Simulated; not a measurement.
**The perfect Al wire along [110], 7 atoms a period**

Wanted: the relaxed geometry and the bands of the Al wire along [110], 7 atoms a period.

Main program and level: unnamed code; DFT PBE, plane waves, PAW; relaxation of a wire's period; PAW set soft_1, in the first sound run; inputs show where later runs differ.

### Step 1. The structure

The cell holds 7 atoms: 7 Al. Its edges and angles: a = 10.840 Å, b = 12.513 Å, c = 2.857 Å, α = 90.0°, β = 90.0°, γ = 90.0°. Vacuum lies along a and b. The structure's axis is c.

### Step 2. Relaxation of atoms and period

Band widths follow the bond lengths, so the wire is relaxed first. The atoms and the third cell vector are free; the box across stays fixed as vacuum. A Fermi-Dirac smearing is set since the result may be a metal. The pressure printed is a third of the stress's trace over the whole box, vacuum included; only the stress along the axis is relaxed.

The input, input.yaml:

```yaml
crystal:
  lattice:
    - [10.84, 0.0, 0.0]
    - [0.0, 12.513, 0.0]
    - [0.0, 0.0, 2.856711396]
  atoms:
    - { symbol: Al, position: [0.5, 0.271717414, 0.0] }
    - { symbol: Al, position: [0.5, 0.500016894, 0.0] }
    - { symbol: Al, position: [0.313653137, 0.385867154, 0.5] }
    - { symbol: Al, position: [0.313653137, 0.614166634, 0.5] }
    - { symbol: Al, position: [0.686346863, 0.385867154, 0.5] }
    - { symbol: Al, position: [0.686346863, 0.614166634, 0.5] }
    - { symbol: Al, position: [0.5, 0.728316374, 0.0] }
kpoints:
  mp_grid: { grid: [1, 1, 29] }
scf:
  occupations: { method: fermi_dirac, width: 0.05 }
hamiltonian:
  xc: pbe
  pseudopotentials: { kind: paw, paw: { folder: soft_1 } }
relax:
  cell: { fix: [a, b, alpha, beta, gamma] }
  max_steps: 45
  f_tol: 0.03
```

The run is started by

```bash
$ dft run input.yaml --threads 4 --pin off --max-ram 16384MiB --backend cpu --events-out ev --progress --plain --runs-dir out
```

Numbers of over 12 decimals in the logs are rounded to 6 here.

The log of the run:

```text
Engine: dft, aarch64-unknown-linux-gnu
Pseudopotentials: kind: paw
Pseudopotential: Al, paw, valence charge 3, recommended cutoff 420 eV (normal), soft_1/Al.paw
Functional definition: PBE
  parameter kappa = 0.804
  parameter beta = 0.066725
  exchange = pbe_x(kappa = kappa, mu = beta*pi^2/3)
  correlation = pbe_c(beta = beta)
Crystal: 7 atoms, lattice volume = 387.487 Å³
Basis set: ecut = 420 eV, 7569 PW (Γ), exchange–correlation on 150×180×40 points (8 copies of the dense FFT grid, shifted against one another)
Bands: 18, of which v1, the nominal top of the filled ones, is band 11 counted from 1 (10 counted from 0)
Symmetry: 8 space group operations
Space group: Pmmm (ITA 47), of the structure as read, at distance tolerance 7.3e-5 Å
k-points: 15 of 29
Non-local potential: Al, projectors of the file, l = 0: 2, l = 1: 2, l = 2: 1
PAW form: soft (Blöchl's): semilocal exchange-correlation on the pseudo side does not see the compensation charge
PAW one-centre angular grid: Al, 110 points (default); XC on 64 Gauss nodes
Initial density: superposition of atomic densities (neutral atoms: chi_scale 0, normalization atom)
Initial wavefunctions: pseudopotential atomic-orbital guess
Functional: x = pbe(κ = 0.804, μ = 0.219515), c = pbe(β = 0.066725)
SCF iter   1: F=—  HF=-3760.154850 eV  |F-HF|=—  |Δ(HF+E_count)|=         —  Δρ=1.78e-2  dr2=9.26e0  ethr=3.10e-3  ⟨swp⟩=9.4  Hψ=2007  notcnv=0
preconditioner: auto → LDOS  [metal: Δε(μ)=0.059 eV  Ē_g=5.903 eV  σ=0.050 eV  W_gap=0.28  n_scr=30 (ndim 8)  ℏωp=8.6 eV  f_vac=0.358  D(μ)=4.68/eV (n_scr^D=20)  β→1.0]
SCF iter   2: F=—  HF=-3758.545389 eV  |F-HF|=—  |Δ(HF+E_count)|=    1.61e0  Δρ=1.07e-2  dr2=1.37e0  ethr=3.10e-3  ⟨swp⟩=3.7  Hψ=774  notcnv=0  defer=11
SCF iter   3: F=—  HF=-3758.461888 eV  |F-HF|=—  |Δ(HF+E_count)|=   8.35e-2  Δρ=2.06e-3  dr2=1.32e-1  ethr=3.10e-3  ⟨swp⟩=3.5  Hψ=610  notcnv=0  defer=11
SCF iter   4: F=—  HF=-3758.446931 eV  |F-HF|=—  |Δ(HF+E_count)|=   1.50e-2  Δρ=4.27e-4  dr2=6.13e-3  ethr=6.27e-4  ⟨swp⟩=2.8  Hψ=450  notcnv=0  defer=9
SCF iter   5: F=—  HF=-3758.446528 eV  |F-HF|=—  |Δ(HF+E_count)|=   4.03e-4  Δρ=1.43e-4  dr2=2.53e-4  ethr=2.92e-5  ⟨swp⟩=2.1  Hψ=376  notcnv=0  defer=9
SCF iter   6: F=—  HF=-3758.446505 eV  |F-HF|=—  |Δ(HF+E_count)|=   2.27e-5  Δρ=3.93e-5  dr2=2.07e-5  ethr=1.20e-6  ⟨swp⟩=2.3  Hψ=438  notcnv=0  defer=9
SCF iter   7: F=—  HF=-3758.446565 eV  |F-HF|=—  |Δ(HF+E_count)|=   6.02e-5  Δρ=8.98e-6  dr2=9.60e-7  ethr=9.87e-8  ⟨swp⟩=2.1  Hψ=357  notcnv=0  defer=9
SCF iter   8: F=-3758.446566 eV  HF=-3758.446566 eV  |F-HF|=1.50e-8  |Δ(HF+E_count)|=   2.46e-7  Δρ=2.37e-6  dr2=5.89e-8  ethr=4.76e-10  ⟨swp⟩=5.9  Hψ=1022  notcnv=0
SCF 1 converged in 8 iterations: F = -3758.446566 eV  dr2 = 5.89e-8
  greatest PAW one-centre occupation: 0.489 electrons in one spin orbital (limit 2), on the Al atom at site 5 (counted from 0), in its partial waves of l = 0
relax step   1: F+E_penalty+E_count = -3758.44656562 eV  Δ(F+E_penalty+E_count) = +0.000e0 eV  max|allowed force component| = 3.659e-1 eV/Å  Δτ_max = 0.0000 Å  P = -1.219 GPa  Ω = 387.487 Å³  fix = [a, b, alpha, beta, gamma]  reactions: a -0.110, b -1.091 GPa  (8 SCF iters, dr2 threshold 1.00e-7 eV, accepted)
Crystal: 7 atoms, lattice volume = 368.582 Å³
Basis set: ecut = 420 eV, 7237 PW (Γ), exchange–correlation on 150×180×40 points (8 copies of the dense FFT grid, shifted against one another)
Initial density: handed on by an earlier stage of this run
Initial wavefunctions: those handed on with the density
iter 1 solved again at ethr=2.15e-3 eV; its pass at ethr=3.10e-3 eV (dr2=4.51e-1 eV) is discarded
SCF iter   1: F=—  HF=-3758.803537 eV  |F-HF|=—  |Δ(HF+E_count)|=         —  Δρ=4.59e-3  dr2=4.63e-1  ethr=2.15e-3  ⟨swp⟩=1.0  Hψ=2120  notcnv=0
preconditioner: auto → LDOS  [metal: Δε(μ)=0.082 eV  Ē_g=5.840 eV  σ=0.050 eV  W_gap=0.39  n_scr=30 (ndim 8)  ℏωp=8.9 eV  f_vac=0.418  D(μ)=4.43/eV (n_scr^D=20)  β→1.0]
SCF iter   2: F=—  HF=-3758.725865 eV  |F-HF|=—  |Δ(HF+E_count)|=   7.77e-2  Δρ=2.61e-3  dr2=5.75e-2  ethr=2.15e-3  ⟨swp⟩=2.5  Hψ=473  notcnv=0
SCF iter   3: F=—  HF=-3758.719634 eV  |F-HF|=—  |Δ(HF+E_count)|=   6.23e-3  Δρ=6.58e-4  dr2=8.97e-3  ethr=2.74e-4  ⟨swp⟩=2.7  Hψ=615  notcnv=0  defer=11
SCF iter   4: F=—  HF=-3758.718577 eV  |F-HF|=—  |Δ(HF+E_count)|=   1.06e-3  Δρ=1.81e-4  dr2=7.05e-4  ethr=4.27e-5  ⟨swp⟩=2.7  Hψ=412  notcnv=0  defer=11
SCF iter   5: F=—  HF=-3758.718498 eV  |F-HF|=—  |Δ(HF+E_count)|=   7.89e-5  Δρ=4.70e-5  dr2=2.09e-5  ethr=3.36e-6  ⟨swp⟩=2.3  Hψ=361  notcnv=0  defer=11
SCF iter   6: F=—  HF=-3758.718398 eV  |F-HF|=—  |Δ(HF+E_count)|=   1.01e-4  Δρ=1.17e-5  dr2=6.80e-7  ethr=3.33e-9  ⟨swp⟩=4.5  Hψ=1297  notcnv=0
SCF iter   7: F=-3758.718398 eV  HF=-3758.718398 eV  |F-HF|=1.45e-8  |Δ(HF+E_count)|=   4.26e-7  Δρ=2.03e-6  dr2=4.64e-8  ethr=3.24e-9  ⟨swp⟩=2.9  Hψ=995  notcnv=0
SCF 2 converged in 7 iterations: F = -3758.718398 eV  dr2 = 4.64e-8
  greatest PAW one-centre occupation: 0.480 electrons in one spin orbital (limit 2), on the Al atom at site 5 (counted from 0), in its partial waves of l = 0
relax step   2: F+E_penalty+E_count = -3758.71839807 eV  Δ(F+E_penalty+E_count) = -2.718e-1 eV  max|allowed force component| = 2.441e-1 eV/Å  Δτ_max = 0.1263 Å  P = +0.026 GPa  Ω = 368.582 Å³  energy of the carried Pulay correction = +1.246e-3 eV  fix = [a, b, alpha, beta, gamma]  reactions: a +0.434, b +0.702 GPa  (7 SCF iters, dr2 threshold 7.00e-7 eV, accepted)
Crystal: 7 atoms, lattice volume = 355.253 Å³
Basis set: ecut = 420 eV, 7005 PW (Γ), exchange–correlation on 150×180×40 points (8 copies of the dense FFT grid, shifted against one another)
iter 1 solved again at ethr=5.40e-4 eV; its pass at ethr=3.10e-3 eV (dr2=1.13e-1 eV) is discarded
SCF iter   1: F=—  HF=-3758.834617 eV  |F-HF|=—  |Δ(HF+E_count)|=         —  Δρ=3.38e-3  dr2=1.11e-1  ethr=5.40e-4  ⟨swp⟩=1.2  Hψ=2003  notcnv=0
preconditioner: auto → LDOS  [metal: Δε(μ)=0.081 eV  Ē_g=5.809 eV  σ=0.050 eV  W_gap=0.38  n_scr=30 (ndim 8)  ℏωp=9.0 eV  f_vac=0.405  D(μ)=3.53/eV (n_scr^D=20)  β→1.0]
SCF iter   2: F=—  HF=-3758.808414 eV  |F-HF|=—  |Δ(HF+E_count)|=   2.62e-2  Δρ=9.81e-4  dr2=7.67e-3  ethr=5.26e-4  ⟨swp⟩=3.0  Hψ=526  notcnv=0
SCF iter   3: F=—  HF=-3758.809797 eV  |F-HF|=—  |Δ(HF+E_count)|=   1.38e-3  Δρ=3.14e-4  dr2=1.33e-3  ethr=3.65e-5  ⟨swp⟩=2.5  Hψ=509  notcnv=0
SCF iter   4: F=—  HF=-3758.809772 eV  |F-HF|=—  |Δ(HF+E_count)|=   2.52e-5  Δρ=8.34e-5  dr2=7.20e-5  ethr=6.32e-6  ⟨swp⟩=2.3  Hψ=355  notcnv=0
SCF iter   5: F=—  HF=-3758.809709 eV  |F-HF|=—  |Δ(HF+E_count)|=   6.23e-5  Δρ=2.19e-5  dr2=3.97e-6  ethr=3.43e-7  ⟨swp⟩=2.5  Hψ=446  notcnv=0
SCF iter   6: F=-3758.809710 eV  HF=-3758.809710 eV  |F-HF|=9.46e-8  |Δ(HF+E_count)|=   2.92e-7  Δρ=4.69e-6  dr2=9.32e-8  ethr=3.33e-9  ⟨swp⟩=5.5  Hψ=993  notcnv=0
SCF 3 converged in 6 iterations: F = -3758.809710 eV  dr2 = 9.32e-8
  greatest PAW one-centre occupation: 0.472 electrons in one spin orbital (limit 2), on the Al atom at site 5 (counted from 0), in its partial waves of l = 0
relax step   3: F+E_penalty+E_count = -3758.80970967 eV  Δ(F+E_penalty+E_count) = -9.131e-2 eV  max|allowed force component| = 1.575e-1 eV/Å  Δτ_max = 0.0685 Å  P = +0.045 GPa  Ω = 355.253 Å³  energy of the carried Pulay correction = +2.162e-3 eV  fix = [a, b, alpha, beta, gamma]  reactions: a +0.345, b +0.181 GPa  (6 SCF iters, dr2 threshold 7.00e-7 eV, accepted)
Crystal: 7 atoms, lattice volume = 349.670 Å³
Basis set: ecut = 420 eV, 6841 PW (Γ), exchange–correlation on 150×180×40 points (8 copies of the dense FFT grid, shifted against one another)
iter 1 solved again at ethr=1.15e-4 eV; its pass at ethr=3.10e-3 eV (dr2=2.41e-2 eV) is discarded
SCF iter   1: F=—  HF=-3758.818633 eV  |F-HF|=—  |Δ(HF+E_count)|=         —  Δρ=1.71e-3  dr2=2.37e-2  ethr=1.15e-4  ⟨swp⟩=1.6  Hψ=2072  notcnv=0
preconditioner: auto → LDOS  [insulator: Δε(μ)=0.152 eV  Ē_g=5.823 eV  σ=0.050 eV  W_gap=0.57  n_scr=30 (ndim 8)  ℏωp=9.1 eV  f_vac=0.407  D(μ)=2.26/eV (n_scr^D=10)  ε∞_Penn≈3.4  β→1.0]
SCF iter   2: F=—  HF=-3758.813478 eV  |F-HF|=—  |Δ(HF+E_count)|=   5.15e-3  Δρ=8.22e-4  dr2=1.09e-2  ethr=1.13e-4  ⟨swp⟩=2.3  Hψ=524  notcnv=0
SCF iter   3: F=—  HF=-3758.811985 eV  |F-HF|=—  |Δ(HF+E_count)|=   1.49e-3  Δρ=2.17e-4  dr2=6.34e-4  ethr=5.18e-5  ⟨swp⟩=2.7  Hψ=486  notcnv=0
SCF iter   4: F=—  HF=-3758.811850 eV  |F-HF|=—  |Δ(HF+E_count)|=   1.36e-4  Δρ=4.94e-5  dr2=1.69e-5  ethr=3.02e-6  ⟨swp⟩=2.7  Hψ=432  notcnv=0
SCF iter   5: F=—  HF=-3758.811856 eV  |F-HF|=—  |Δ(HF+E_count)|=   6.22e-6  Δρ=1.36e-5  dr2=1.86e-6  ethr=8.03e-8  ⟨swp⟩=2.3  Hψ=428  notcnv=0
SCF iter   6: F=-3758.811856 eV  HF=-3758.811856 eV  |F-HF|=1.50e-8  |Δ(HF+E_count)|=   2.93e-7  Δρ=2.73e-6  dr2=4.48e-8  ethr=3.33e-9  ⟨swp⟩=5.0  Hψ=957  notcnv=0
SCF 4 converged in 6 iterations: F = -3758.811856 eV  dr2 = 4.48e-8
relax step   4: F+E_penalty+E_count = -3758.81185616 eV  Δ(F+E_penalty+E_count) = -2.146e-3 eV  max|allowed force component| = 6.436e-2 eV/Å  Δτ_max = 0.0545 Å  P = +0.226 GPa  Ω = 349.670 Å³  energy of the carried Pulay correction = +2.556e-3 eV  fix = [a, b, alpha, beta, gamma]  reactions: a +0.015, b -0.214 GPa  (6 SCF iters, dr2 threshold 7.00e-7 eV, accepted)
Crystal: 7 atoms, lattice volume = 354.560 Å³
iter 1 solved again at ethr=4.71e-5 eV; its pass at ethr=3.10e-3 eV (dr2=9.90e-3 eV) is discarded
SCF iter   1: F=—  HF=-3758.822316 eV  |F-HF|=—  |Δ(HF+E_count)|=         —  Δρ=1.13e-3  dr2=9.86e-3  ethr=4.71e-5  ⟨swp⟩=1.9  Hψ=2015  notcnv=0
preconditioner: auto → LDOS  [metal: Δε(μ)=0.023 eV  Ē_g=5.790 eV  σ=0.050 eV  W_gap=0.11  n_scr=30 (ndim 8)  ℏωp=9.0 eV  f_vac=0.417  D(μ)=3.42/eV (n_scr^D=20)  β→1.0]
SCF iter   2: F=—  HF=-3758.819509 eV  |F-HF|=—  |Δ(HF+E_count)|=   2.81e-3  Δρ=3.95e-4  dr2=1.09e-3  ethr=4.69e-5  ⟨swp⟩=2.5  Hψ=479  notcnv=0
SCF iter   3: F=—  HF=-3758.819634 eV  |F-HF|=—  |Δ(HF+E_count)|=   1.26e-4  Δρ=1.41e-4  dr2=2.43e-4  ethr=5.19e-6  ⟨swp⟩=2.1  Hψ=454  notcnv=0
SCF iter   4: F=—  HF=-3758.819523 eV  |F-HF|=—  |Δ(HF+E_count)|=   1.12e-4  Δρ=3.89e-5  dr2=1.54e-5  ethr=1.16e-6  ⟨swp⟩=2.9  Hψ=430  notcnv=0
SCF iter   5: F=—  HF=-3758.819522 eV  |F-HF|=—  |Δ(HF+E_count)|=   1.51e-7  Δρ=8.38e-6  dr2=1.06e-6  ethr=7.31e-8  ⟨swp⟩=2.4  Hψ=431  notcnv=0
SCF iter   6: F=-3758.819522 eV  HF=-3758.819522 eV  |F-HF|=1.27e-8  |Δ(HF+E_count)|=   8.20e-9  Δρ=1.92e-6  dr2=3.58e-8  ethr=3.33e-9  ⟨swp⟩=4.9  Hψ=875  notcnv=0
SCF 5 converged in 6 iterations: F = -3758.819522 eV  dr2 = 3.58e-8
  greatest PAW one-centre occupation: 0.473 electrons in one spin orbital (limit 2), on the Al atom at site 5 (counted from 0), in its partial waves of l = 0
relax step   5: F+E_penalty+E_count = -3758.81952245 eV  Δ(F+E_penalty+E_count) = -7.666e-3 eV  max|allowed force component| = 6.570e-2 eV/Å  Δτ_max = 0.0328 Å  P = -0.036 GPa  Ω = 354.560 Å³  energy of the carried Pulay correction = +2.211e-3 eV  fix = [a, b, alpha, beta, gamma]  reactions: a +0.350, b -0.175 GPa  (6 SCF iters, dr2 threshold 7.00e-7 eV, accepted)
Crystal: 7 atoms, lattice volume = 353.275 Å³
Basis set: ecut = 420 eV, 6949 PW (Γ), exchange–correlation on 150×180×40 points (8 copies of the dense FFT grid, shifted against one another)
iter 1 solved again at ethr=2.73e-5 eV; its pass at ethr=3.10e-3 eV (dr2=5.72e-3 eV) is discarded
SCF iter   1: F=—  HF=-3758.824398 eV  |F-HF|=—  |Δ(HF+E_count)|=         —  Δρ=6.37e-4  dr2=6.02e-3  ethr=2.73e-5  ⟨swp⟩=2.1  Hψ=1879  notcnv=0
preconditioner: auto → LDOS  [metal: Δε(μ)=0.111 eV  Ē_g=5.805 eV  σ=0.050 eV  W_gap=0.45  n_scr=30 (ndim 8)  ℏωp=9.1 eV  f_vac=0.411  D(μ)=2.63/eV (n_scr^D=16)  β→1.0]
SCF iter   2: F=—  HF=-3758.823618 eV  |F-HF|=—  |Δ(HF+E_count)|=   7.80e-4  Δρ=4.25e-4  dr2=2.47e-3  ethr=2.73e-5  ⟨swp⟩=2.0  Hψ=425  notcnv=0
SCF iter   3: F=—  HF=-3758.823167 eV  |F-HF|=—  |Δ(HF+E_count)|=   4.51e-4  Δρ=7.08e-5  dr2=6.45e-5  ethr=1.18e-5  ⟨swp⟩=2.7  Hψ=440  notcnv=0
SCF iter   4: F=—  HF=-3758.823084 eV  |F-HF|=—  |Δ(HF+E_count)|=   8.22e-5  Δρ=1.44e-5  dr2=2.07e-6  ethr=3.07e-7  ⟨swp⟩=2.2  Hψ=421  notcnv=0
SCF iter   5: F=-3758.823085 eV  HF=-3758.823085 eV  |F-HF|=1.21e-8  |Δ(HF+E_count)|=   2.76e-7  Δρ=4.29e-6  dr2=1.59e-7  ethr=1.28e-9  ⟨swp⟩=5.5  Hψ=990  notcnv=0
SCF 6 converged in 5 iterations: F = -3758.823085 eV  dr2 = 1.59e-7
relax step   6: F+E_penalty+E_count = -3758.82308467 eV  Δ(F+E_penalty+E_count) = -3.562e-3 eV  max|allowed force component| = 1.956e-2 eV/Å  Δτ_max = 0.0233 Å  P = +0.022 GPa  Ω = 353.275 Å³  energy of the carried Pulay correction = +2.301e-3 eV  fix = [a, b, alpha, beta, gamma]  reactions: a +0.179, b -0.019 GPa  (5 SCF iters, dr2 threshold 2.70e-7 eV, accepted)
Crystal: 7 atoms, lattice volume = 352.955 Å³
Basis set: ecut = 420 eV, 6925 PW (Γ), exchange–correlation on 150×180×40 points (8 copies of the dense FFT grid, shifted against one another)
iter 1 solved again at ethr=1.67e-6 eV; its pass at ethr=3.10e-3 eV (dr2=3.50e-4 eV) is discarded
SCF iter   1: F=—  HF=-3758.823674 eV  |F-HF|=—  |Δ(HF+E_count)|=         —  Δρ=1.55e-4  dr2=3.66e-4  ethr=1.67e-6  ⟨swp⟩=2.4  Hψ=1826  notcnv=0
preconditioner: auto → LDOS  [metal: Δε(μ)=0.104 eV  Ē_g=5.812 eV  σ=0.050 eV  W_gap=0.44  n_scr=30 (ndim 8)  ℏωp=9.1 eV  f_vac=0.413  D(μ)=2.69/eV (n_scr^D=16)  β→1.0]
SCF iter   2: F=—  HF=-3758.823616 eV  |F-HF|=—  |Δ(HF+E_count)|=   5.76e-5  Δρ=7.45e-5  dr2=8.05e-5  ethr=1.67e-6  ⟨swp⟩=2.1  Hψ=362  notcnv=0
SCF iter   3: F=—  HF=-3758.823529 eV  |F-HF|=—  |Δ(HF+E_count)|=   8.74e-5  Δρ=1.47e-5  dr2=3.79e-6  ethr=3.83e-7  ⟨swp⟩=2.2  Hψ=374  notcnv=0
SCF iter   4: F=—  HF=-3758.823526 eV  |F-HF|=—  |Δ(HF+E_count)|=   2.33e-6  Δρ=2.69e-6  dr2=8.30e-8  ethr=1.80e-8  ⟨swp⟩=2.5  Hψ=429  notcnv=0
SCF iter   5: F=-3758.823526 eV  HF=-3758.823526 eV  |F-HF|=1.19e-10  |Δ(HF+E_count)|=   1.21e-8  Δρ=4.23e-7  dr2=1.55e-9  ethr=1.07e-10  ⟨swp⟩=5.3  Hψ=957  notcnv=0
SCF 7 converged in 5 iterations: F = -3758.823526 eV  dr2 = 1.55e-9
relax step   7: F+E_penalty+E_count = -3758.82352622 eV  Δ(F+E_penalty+E_count) = -4.415e-4 eV  max|allowed force component| = 1.166e-2 eV/Å  Δτ_max = 0.0065 Å  P = +0.072 GPa  Ω = 352.955 Å³  energy of the carried Pulay correction = +2.324e-3 eV  fix = [a, b, alpha, beta, gamma]  reactions: a +0.256, b -0.036 GPa  (5 SCF iters, dr2 threshold 2.24e-8 eV, accepted)
Basis set: ecut = 420 eV, 6925 PW (Γ), exchange–correlation on 150×180×36 points (8 copies of the dense FFT grid, shifted against one another)
Initial wavefunctions: pseudopotential atomic-orbital guess (no wavefunctions were taken with the density)
iter 1 solved again at ethr=9.54e-7 eV; its pass at ethr=3.10e-3 eV (dr2=2.00e-4 eV) is discarded
SCF iter   1: F=—  HF=-3758.822412 eV  |F-HF|=—  |Δ(HF+E_count)|=         —  Δρ=2.31e-5  dr2=1.84e-7  ethr=9.54e-7  ⟨swp⟩=3.4  Hψ=2734  notcnv=0
eigensolver tolerance schedule: the retry pair's looser diagonalisation over-reported the residual by 1086.52 of it (diagonalisation noise at 0.50 of the residual, at the tolerance the schedule requests for it); recorded, not acted on — ethr = c·dr2/N_el stays at c = 1.0e-1
preconditioner: auto → LDOS  [metal: Δε(μ)=0.106 eV  Ē_g=5.811 eV  σ=0.050 eV  W_gap=0.44  n_scr=30 (ndim 8)  ℏωp=9.1 eV  f_vac=0.413  D(μ)=2.68/eV (n_scr^D=16)  β→1.0]
SCF iter   2: F=—  HF=-3758.822536 eV  |F-HF|=—  |Δ(HF+E_count)|=   1.24e-4  Δρ=1.99e-6  dr2=4.42e-8  ethr=8.77e-10  ⟨swp⟩=3.1  Hψ=594  notcnv=0
SCF iter   3: F=—  HF=-3758.822536 eV  |F-HF|=—  |Δ(HF+E_count)|=   6.36e-9  Δρ=5.89e-7  dr2=6.57e-9  ethr=2.10e-10  ⟨swp⟩=2.0  Hψ=343  notcnv=0
SCF iter   4: F=-3758.822536 eV  HF=-3758.822536 eV  |F-HF|=1.50e-11  |Δ(HF+E_count)|=  3.46e-10  Δρ=1.15e-7  dr2=4.72e-11  ethr=1.00e-12  ⟨swp⟩=4.9  Hψ=1258  notcnv=0
SCF 8 converged in 4 iterations: F = -3758.822536 eV  dr2 = 4.72e-11
relax step   8: F+E_penalty+E_count = -3758.82253588 eV  Δ(F+E_penalty+E_count) = +9.903e-4 eV  max|allowed force component| = 1.171e-2 eV/Å  Δτ_max = 0.0000 Å  P = +0.066 GPa  Ω = 352.955 Å³  fix = [a, b, alpha, beta, gamma]  reactions: a +0.252, b -0.040 GPa  stress off target by 1.47e-2 GPa on what of the cell is left free  SCF on the basis re-selected at this cell (its energy is not comparable with the rows above)  (4 SCF iters)
basis re-selected at this cell: Δ(F+E_penalty+E_count) = +9.903e-4 eV, ΔP = -0.006 GPa vs the last step (what re-selecting the basis moved, of the pressure what is left beyond the Pulay correction that the steps carried, after the strain that the cell walked since its last selection, with what the two solves' SCF thresholds leave and, on support functions, any second-order correction that the steps lacked; it is no measure of the basis error at this ecutwfc). The dense FFT grid was sized anew with the basis: this SCF ran on 75×90×18 points, the steps before it on 75×90×20, so part of this shift can come from that change (see relax.cell in the input reference). [rest of the remark cut]
SCF converged after 4 iterations
Free energy (F): -3758.822536 eV
Harris-Foulkes:  -3758.822536 eV  (|F-HF|=1.50e-11)
Internal energy: -3758.799821 eV  (E = F + TS)
E sigma→0 (E₀):  -3758.811178 eV
Entropy (-TS):   -0.022715 eV (-3.245 meV/atom)
Fermi energy:    -0.000394 eV
--- Per-component energies (eV) ---
  E_band       = -82.797096
  E_kinetic    = 147.488231
  E_local      = -1209.888083  (includes V_loc(G=0)·N_el)
  E_nonlocal   = 72.428039
  E_hartree    = 563.025805
  E_xc         = -256.373782
  E_vxc        = -193.987901  (∫ρ·V_xc dr)
  E_paw        = -3286.268580  (= ΣΔE_a)
  E_vpaw       = -24.888966  (= ΣTr[D̂ρ^β])
  E_aug_tail   = -0.000014  (compensation charges beyond the density's cutoff)
  E_ewald      = 210.788563
  E_smearing   = -0.022715  (= −TS)
  E_closure    = -0.000000  (closes the sum)
  Σ components = -3758.822536   (vs F -3758.822536, Δ=0.00e0)
--- Forces (eV/Å), atoms counted from 1 ---
  atom   1  Al     0.00000000    -0.01171157     0.00000000
  atom   2  Al     0.00000000     0.00000000     0.00000000
  atom   3  Al    -0.00110468     0.00144425     0.00000000
  atom   4  Al    -0.00110468    -0.00144425     0.00000000
  atom   5  Al     0.00110468     0.00144425     0.00000000
  atom   6  Al     0.00110468    -0.00144425     0.00000000
  atom   7  Al     0.00000000     0.01171157     0.00000000
  max |Σ_I F_I| component: 1.73e-18 eV/Å
--- Stress (GPa, compression-positive) ---
        0.252062       0.000000       0.000000
        0.000000      -0.039650       0.000000
        0.000000       0.000000      -0.014719
  P = ⅓ Tr σ = 0.0659 GPa (0.659 kbar)
--- Relaxed structure (7 steps of the walk, 7 accepted, 1 SCFs on fresh bases) ---
  F+E_penalty+E_count = -3758.82253588 eV   max|allowed force component| = 1.171e-2 eV/Å   (the final SCF, on the basis selected at the relaxed cell)
  cell:  # Å, volume = 352.9549 Å³
    - [10.84, 0.0, 0.0]
    - [0.0, 12.513, 0.0]
    - [0.0, 0.0, 2.602127]
  atoms:
    - { symbol: Al, position: [0.5, 0.277692, 0.0] }
    - { symbol: Al, position: [0.5, 0.500016894, 0.0] }
    - { symbol: Al, position: [0.301646, 0.391481, 0.5] }
    - { symbol: Al, position: [0.301646, 0.608553, 0.5] }
    - { symbol: Al, position: [0.698354, 0.391481, 0.5] }
    - { symbol: Al, position: [0.698354, 0.608553, 0.5] }
    - { symbol: Al, position: [0.5, 0.722342, 0.0] }
```

Wall time 11 s (4 threads of Arm Neoverse V2, shared host); peak memory 0.64 GiB; 43 s of CPU time.

(Continued in part 2 of 2.)

[Logs are printed without paths, hosts, clocks, repeated set-up lines and the standing remarks that a program may print on its own settings, such as how far it seeks lower states.]

[Hosts, paths, dates, database ids (printed as entryN), source tags and the programs' standing remarks are cut or masked in the printed files.]
